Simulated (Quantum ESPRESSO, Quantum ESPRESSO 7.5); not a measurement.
## 1T-BiTeI, 1 layer: a series in biaxial strain

What law, if any, do the results for 1T-BiTeI, 1 layer follow against biaxial strain?

Method: plane-wave DFT, PBE, GBRV ultrasoft pseudopotentials, in Quantum ESPRESSO 7.5.

### 1. Starting point

The cell holds 3 atoms: 1 I, 1 Bi and 1 Te. Cell: a = 4.377 Å, b = 4.377 Å, c = 18.226 Å, α = 90.0°, β = 90.0°, γ = 120.0°. It derives from BiTeI. Vacuum lies along c.

Set-up: Cell and atoms are first relaxed; each strained cell is then held and the atoms relax in it. A periodic run with 15 Å of vacuum in the starting cell and a dipole correction gives the vacuum levels, and bands follow along a path. The bands are repeated with spin-orbit coupling and fully relativistic files.

Members -2, -1, 0, 1 and 2 took the same steps and show in the table alone.

This sheet is a model structure: its symmetry is held, and its stability is not tested here.

### 2. Relaxing cell and ions of the reference

What the set-up leaves free in this member is relaxed.

ref.relax.in reads:

```
&control
  prefix = 'ref.relax'
  outdir = './out'
  pseudo_dir = './pseudo'
  nstep = 80
  forc_conv_thr = 0.0004
  calculation = 'vc-relax'
  etot_conv_thr = 1e-06
/
&system
  ibrav = 0
  nat = 3
  ntyp = 3
  ecutwfc = 50
  ecutrho = 250
  occupations = 'smearing'
  smearing = 'fd'
  degauss = 0.004
/
&electrons
  conv_thr = 1e-09
  mixing_beta = 0.4
  electron_maxstep = 120
  mixing_mode = 'plain'
/
&ions
/
&cell
  cell_dofree = '2Dxy'
  press_conv_thr = 0.3
/
ATOMIC_SPECIES
  I   126.9045  i_pbe_v1.uspp.F.UPF
  Bi  208.9804  bi_pbe_v1.uspp.F.UPF
  Te  127.6000  te_pbe_v1.uspp.F.UPF
CELL_PARAMETERS angstrom
  4.37725000000000 0.00000000000000 0.00000000000000
  -2.18862500000000 3.79080969871543 0.00000000000000
  0.00000000000000 0.00000000000000 18.22564813856289
ATOMIC_POSITIONS crystal
  I   0.666666666700 0.333333333300 0.411507999221
  Bi  0.000000000000 0.000000000000 0.503963563035
  Te  0.333333333300 0.666666666700 0.588492000779
K_POINTS automatic
  12 12 1 0 0 0
```

Launch:

```
$ OMP_NUM_THREADS=1 mpirun -n 8 pw.x -nk 8 -in ref.relax.in > ref.relax.out
```

What it wrote:

```text
Program PWSCF v.7.5 starts
[citation notice left out]

     Parallel version (MPI & OpenMP), running on       8 processor cores
     Number of MPI processes:                 8
     Threads/MPI process:                     1

     MPI processes distributed on     1 nodes
[...]
Current dimensions of program PWSCF are:
     Max number of different atomic species (ntypx) = 10
     Max number of k-points (npk) =  40000
     Max angular momentum in pseudopotentials (lmaxx) =  4
     Message from routine setup:
     using ibrav=0 with symmetry is DISCOURAGED, use correct ibrav instead

     K-points division:     npool     =       8
     Subspace diagonalization in iterative solution of the eigenvalue problem:
     a serial algorithm will be used

     G-vector sticks info
     --------------------
     sticks:   dense  smooth     PW     G-vecs:    dense   smooth      PW
     Sum        1165     955    265               136169    97613   14903

     Using Slab Decomposition

     bravais-lattice index     =            0
     lattice parameter (alat)  =       8.2718  a.u.
     unit-cell volume          =    2040.8586 (a.u.)^3
     number of atoms/cell      =            3
     number of atomic types    =            3
     number of electrons       =        28.00
     number of Kohn-Sham states=           18
     kinetic-energy cutoff     =      50.0000  Ry
     charge density cutoff     =     250.0000  Ry
     scf convergence threshold =      1.0E-09
     mixing beta               =       0.4000
     number of iterations used =            8  plain     mixing
     energy convergence thresh.=      1.0E-06
     force convergence thresh. =      4.0E-04
     press convergence thresh. =      3.0E-01
     Exchange-correlation= SLA  PW   PBE  PBE
                           (   1   4   3   4   0   0   0)
     nstep                     =           80

     celldm(1)=   8.271804  celldm(2)=   0.000000  celldm(3)=   0.000000
     celldm(4)=   0.000000  celldm(5)=   0.000000  celldm(6)=   0.000000

     crystal axes: (cart. coord. in units of alat)
               a(1) = (   1.000000   0.000000   0.000000 )
               a(2) = (  -0.500000   0.866025   0.000000 )
               a(3) = (   0.000000   0.000000   4.163721 )

     reciprocal axes: (cart. coord. in units 2 pi/alat)
               b(1) = (  1.000000  0.577350 -0.000000 )
               b(2) = (  0.000000  1.154701  0.000000 )
               b(3) = (  0.000000 -0.000000  0.240170 )

     PseudoPot. # 1 for I  read from file:
     ./pseudo/i_pbe_v1.uspp.F.UPF
     Pseudo is Ultrasoft + core correction, Zval =  7.0
     Generated by new atomic code, or converted to UPF format
     Using radial grid of  893 points,  6 beta functions with:
                l(1) =   0
                l(2) =   0
                l(3) =   1
                l(4) =   1
                l(5) =   2
                l(6) =   2
     Q(r) pseudized with  8 coefficients,  rinner =    1.500   1.500   1.500
                                                       1.500   1.500

     PseudoPot. # 2 for Bi read from file:
     ./pseudo/bi_pbe_v1.uspp.F.UPF
     Pseudo is Ultrasoft + core correction, Zval = 15.0
     Generated by new atomic code, or converted to UPF format
     Using radial grid of  899 points,  6 beta functions with:
                l(1) =   0
                l(2) =   0
                l(3) =   1
                l(4) =   1
                l(5) =   2
                l(6) =   2
     Q(r) pseudized with  6 coefficients,  rinner =    1.000   1.000   1.000
                                                       1.000   1.000

     PseudoPot. # 3 for Te read from file:
     ./pseudo/te_pbe_v1.uspp.F.UPF
     Pseudo is Ultrasoft + core correction, Zval =  6.0
     Generated by new atomic code, or converted to UPF format
     Using radial grid of  891 points,  5 beta functions with:
                l(1) =   0
                l(2) =   0
                l(3) =   1
                l(4) =   1
                l(5) =   2
     Q(r) pseudized with  6 coefficients,  rinner =    1.800   1.800   1.800
                                                       1.800   1.800

     atomic species   valence    mass     pseudopotential
     I                 7.00   126.90450     I ( 1.00)
     Bi               15.00   208.98040     Bi( 1.00)
     Te                6.00   127.60000     Te( 1.00)

      6 Sym. Ops. (no inversion) found

   Cartesian axes

     site n.     atom                  positions (alat units)
         1        I      tau(   1) = (   0.5000000   0.2886751   1.7134045  )
         2        Bi     tau(   2) = (   0.0000000   0.0000000   2.0983637  )
         3        Te     tau(   3) = (  -0.0000000   0.5773503   2.4503166  )

     number of k points=    19  Fermi-Dirac smearing, width (Ry)=  0.0040
                       cart. coord. in units 2pi/alat
        k(    1) = (   0.0000000   0.0000000   0.0000000), wk =   0.0138889
        k(    2) = (   0.0000000   0.0962250   0.0000000), wk =   0.0833333
        k(    3) = (   0.0000000   0.1924501   0.0000000), wk =   0.0833333
        k(    4) = (   0.0000000   0.2886751   0.0000000), wk =   0.0833333
        k(    5) = (   0.0000000   0.3849002   0.0000000), wk =   0.0833333
        k(    6) = (   0.0000000   0.4811252   0.0000000), wk =   0.0833333
        k(    7) = (   0.0000000  -0.5773503   0.0000000), wk =   0.0416667
        k(    8) = (   0.0833333   0.1443376   0.0000000), wk =   0.0833333
        k(    9) = (   0.0833333   0.2405626   0.0000000), wk =   0.1666667
        k(   10) = (   0.0833333   0.3367877   0.0000000), wk =   0.1666667
[...]
k(   19) = (   0.3333333   0.5773503   0.0000000), wk =   0.0277778

     Dense  grid:   136169 G-vectors     FFT dimensions: (  45,  45, 180)

     Smooth grid:    97613 G-vectors     FFT dimensions: (  40,  40, 160)

     Estimated max dynamical RAM per process >     172.89 MB

     Estimated total dynamical RAM >       1.12 GB

     Check: negative core charge=   -0.000001

     Initial potential from superposition of free atoms

     starting charge      26.9996, renormalised to      28.0000

     negative rho (up, down):  4.337E-02 0.000E+00
     Starting wfcs are   17 randomized atomic wfcs +    1 random wfcs

     total cpu time spent up to now is        1.8 secs

     per-process dynamical memory:   105.6 Mb

     Self-consistent Calculation

     iteration #  1     ecut=    50.00 Ry     beta= 0.40
     Davidson diagonalization with overlap
     ethr =  1.00E-02,  avg # of iterations =  5.8

[...]
iteration #  1     ecut=    50.00 Ry     beta= 0.40
     Davidson diagonalization with overlap
     ethr =  1.00E-06,  avg # of iterations =  8.7

     negative rho (up, down):  4.469E-02 0.000E+00

     total cpu time spent up to now is       39.2 secs

     total energy              =    -277.48941360 Ry
     estimated scf accuracy    <       0.00010532 Ry

[...]
iteration #  8     ecut=    50.00 Ry     beta= 0.40
[...]
negative rho (up, down):  4.460E-02 0.000E+00

[...]
End of self-consistent calculation

[...]
the Fermi energy is    -1.0169 ev

!    total energy              =    -277.48943601 Ry
     estimated scf accuracy    <          2.0E-10 Ry
     smearing contrib. (-TS)   =      -0.00000008 Ry
     internal energy E=F+TS    =    -277.48943593 Ry

     The total energy is F=E-TS. E is the sum of the following terms:
     one-electron contribution =    -594.52874511 Ry
     hartree contribution      =     303.45723704 Ry
     xc contribution           =    -127.52168925 Ry
     ewald contribution        =     141.10376138 Ry

     convergence has been achieved in   8 iterations

     negative rho (up, down):  4.460E-02 0.000E+00

     Forces acting on atoms (cartesian axes, Ry/au):

     atom    1 type  1   force =     0.00000000   -0.00000000   -0.04817786
     atom    2 type  2   force =     0.00000000   -0.00000000    0.01226794
     atom    3 type  3   force =     0.00000000    0.00000000    0.03590992

     Total force =     0.061328     Total SCF correction =     0.000038

     Computing stress (Cartesian axis) and pressure

     negative rho (up, down):  4.460E-02 0.000E+00
          total   stress  (Ry/bohr**3)                   (kbar)     P=       15.72
   0.00009520   0.00000000   0.00000000           14.00        0.00        0.00
   0.00000000   0.00009520  -0.00000000            0.00       14.00       -0.00
   0.00000000   0.00000000   0.00013016            0.00        0.00       19.15

     Energy error            =      9.5E-03 Ry
     Gradient error          =      4.8E-02 Ry/Bohr
     Cell gradient error     =      1.4E+01 kbar

     number of scf cycles    =   3
     number of bfgs steps    =   2

     enthalpy           old  =    -277.4798943827 Ry
     enthalpy           new  =    -277.4894360121 Ry

     CASE: enthalpy          _new < enthalpy          _old

     new trust radius        =       0.1255682448 bohr
     new conv_thr            =       0.0000000010 Ry

     new unit-cell volume =   2102.98764 a.u.^3 (   311.63062 Ang^3 )
     density =      2.46970 g/cm^3

CELL_PARAMETERS (angstrom)
   4.443377918   0.000000000   0.000000000
  -2.221688959   3.848078156   0.000000000
   0.000000000   0.000000000  18.225648139

ATOMIC_POSITIONS (crystal)
I                0.6666666667        0.3333333333        0.4032219922
Bi              -0.0000000000       -0.0000000000        0.5061182368
Te               0.3333333333        0.6666666667        0.5946233340

[...]
NEW-OLD atomic charge density approx. for the potential
     New effective cutoffs (rho, wfc):  249.41   49.94

     Check: negative core charge=   -0.000001

     negative rho (up, down):  4.450E-02 0.000E+00

     total cpu time spent up to now is       52.3 secs

     per-process dynamical memory:   125.7 Mb

[...]
!    total energy              =    -277.49915653 Ry
[...]
Total force =     0.037434     Total SCF correction =     0.000053
[...]
number of bfgs steps    =   3
[...]
new trust radius        =       0.1827041383 bohr
[...]
!    total energy              =    -277.50501457 Ry
[...]
Total force =     0.007865     Total SCF correction =     0.000041
[...]
number of bfgs steps    =   4
[...]
new trust radius        =       0.0351502816 bohr
[...]
!    total energy              =    -277.50520502 Ry
[...]
Total force =     0.003080     Total SCF correction =     0.000021
[...]
number of bfgs steps    =   5
[...]
new trust radius        =       0.0115221410 bohr
[...]
!    total energy              =    -277.50524827 Ry
[...]
Total force =     0.001760     Total SCF correction =     0.000003
[...]
number of bfgs steps    =   6
[...]
new trust radius        =       0.0126743551 bohr
[...]
!    total energy              =    -277.50531327 Ry
[...]
Total force =     0.000722     Total SCF correction =     0.000008
[...]
number of bfgs steps    =   7
[...]
new trust radius        =       0.0190115327 bohr
[...]
!    total energy              =    -277.50542965 Ry
[...]
Total force =     0.001636     Total SCF correction =     0.000008
[...]
number of bfgs steps    =   8
[...]
new trust radius        =       0.0285172990 bohr
[...]
!    total energy              =    -277.50557944 Ry
[...]
Total force =     0.003465     Total SCF correction =     0.000012
[...]
number of bfgs steps    =   9
[...]
new trust radius        =       0.0427759485 bohr
[...]
Self-consistent Calculation

     iteration #  1     ecut=    50.00 Ry     beta= 0.40
     Davidson diagonalization with overlap
     ethr =  1.00E-06,  avg # of iterations =  5.0

     Threshold (ethr) on eigenvalues was too large:
     Diagonalizing with lowered threshold

     Davidson diagonalization with overlap
     ethr =  3.25E-08,  avg # of iterations =  5.0

     negative rho (up, down):  3.971E-02 0.000E+00

     total cpu time spent up to now is      175.5 secs

     total energy              =    -277.50572201 Ry
     estimated scf accuracy    <       0.00000921 Ry

[...]
iteration #  8     ecut=    50.00 Ry     beta= 0.40
[...]
negative rho (up, down):  3.971E-02 0.000E+00

[...]
End of self-consistent calculation

          k = 0.0000 0.0000 0.0000 ( 12197 PWs)   bands (ev):

   -24.3076 -24.3076 -24.3069 -24.3014 -24.3014 -14.2155 -12.9076  -9.8274
    -3.3944  -2.8252  -2.8252  -2.2341  -2.2341  -2.2284  -0.3264   0.4245
     0.4245   3.2041

          k =-0.0000 0.0949 0.0000 ( 12192 PWs)   bands (ev):

   -24.3080 -24.3069 -24.3064 -24.3019 -24.3015 -14.1691 -12.8820  -9.8791
    -3.5554  -3.0745  -2.9539  -2.5279  -2.2266  -1.9490  -0.0685   0.4579
     0.5318   3.3102

          k =-0.0000 0.1897 0.0000 ( 12184 PWs)   bands (ev):

   -24.3092 -24.3050 -24.3049 -24.3028 -24.3016 -14.0344 -12.8088 -10.0372
    -4.0546  -3.3734  -3.2330  -2.8028  -2.2524  -1.8561   0.1270   0.7869
     0.9131   3.5426

          k =-0.0000 0.2846 0.0000 ( 12196 PWs)   bands (ev):

   -24.3110 -24.3049 -24.3032 -24.3023 -24.3006 -13.8281 -12.6977 -10.3002
    -4.5872  -3.7386  -3.5304  -2.8202  -2.3239  -2.1039   0.3127   1.0562
     1.3698   3.6220

          k =-0.0000 0.3794 0.0000 ( 12176 PWs)   bands (ev):

   -24.3131 -24.3059 -24.3032 -24.3004 -24.2981 -13.5869 -12.5620 -10.6375
    -5.0108  -3.9949  -3.7761  -2.8023  -2.4221  -2.4070   0.4488   1.2464
     1.5284   3.4594

          k =-0.0000 0.4743 0.0000 ( 12190 PWs)   bands (ev):

   -24.3147 -24.3067 -24.3034 -24.2989 -24.2960 -13.3794 -12.4236 -10.9625
    -5.2819  -4.1054  -3.9347  -2.9291  -2.5302  -2.4697   0.4771   1.3430
     1.5480   3.2856

[...]
the Fermi energy is    -1.0050 ev

!    total energy              =    -277.50572354 Ry
     estimated scf accu
[key lines of the parts left out:]
convergence has been achieved in  10 iterations
```

The job ended after 4.7 min (8 MPI ranks of Arm Neoverse V2, shared host; peak memory 1.6 GiB).

Relaxation path:

```
step  energy less that of the first step (eV)  largest force (eV/Å)  volume (Å³)
   1                                   0.0000                1.9567       302.42
   2                                  -0.1509                1.5985       305.00
   3                                  -0.2807                1.2387       307.73
   4                                  -0.4130                0.7549       311.63
   5                                  -0.4927                0.1623       316.97
   6                                  -0.4953                0.0645       317.68
   7                                  -0.4958                0.0367       317.60
   8                                  -0.4967                0.0147       317.18
   9                                  -0.4983                0.0338       316.08
  10                                  -0.5004                0.0695       314.13
  11                                  -0.5023                0.0992       311.22
  12                                  -0.5033                0.0910       308.97
  13                                  -0.5037                0.0559       308.25
  14                                  -0.5038                0.0183       308.22
  15                                  -0.5039                0.0083       308.37
  16                                  -0.5039                0.0016       308.44
  17                                  -0.5039                0.0017       308.44
```

```
cell as run  before  after  change
      a (Å)   4.377  4.421  +1.0 %
      b (Å)   4.377  4.421  +1.0 %
```

The atoms that moved most (Å, along periodic axes as changes of fractional coordinates times the final cell, across vacuum about the mean position):

```
atom     dx     dy      dz  length
  I1  0.000  0.000  -0.311   0.311
 Te3  0.000  0.000   0.239   0.239
 Bi2  0.000  0.000   0.073   0.073
```

The relaxed structure:

```xyz
3
Lattice="4.4206 0.0000 0.0000 -2.2103 3.8283 0.0000 0.0000 0.0000 18.2256" Properties=species:S:1:pos:R:3
I     2.2103    1.2761    7.1886
Bi    0.0000    0.0000    9.2579
Te    0.0000    2.5522   10.9643
```

 The last row is no step: it is a fresh SCF in the final cell with a new plane-wave basis, -0 meV from the row before.

Numbers from this step:

```
free energy  : -3775.6593 eV
Fermi energy : -0.9297 eV
```

[end of part 1 of 10]

[Logs are printed without paths, hosts, clocks, repeated set-up lines and the standing remarks that a program may print on its own settings, such as how far it seeks lower states.]

[Hosts, paths, dates, database ids (printed as entryN), source tags and the programs' standing remarks are cut or masked in the printed files.]

[Maps of the electrostatic potential energy from the unnamed code leave out the sawtooth potential of an applied field or a dipole correction, so their vacuum need not be flat; planar profiles and work functions include it.]
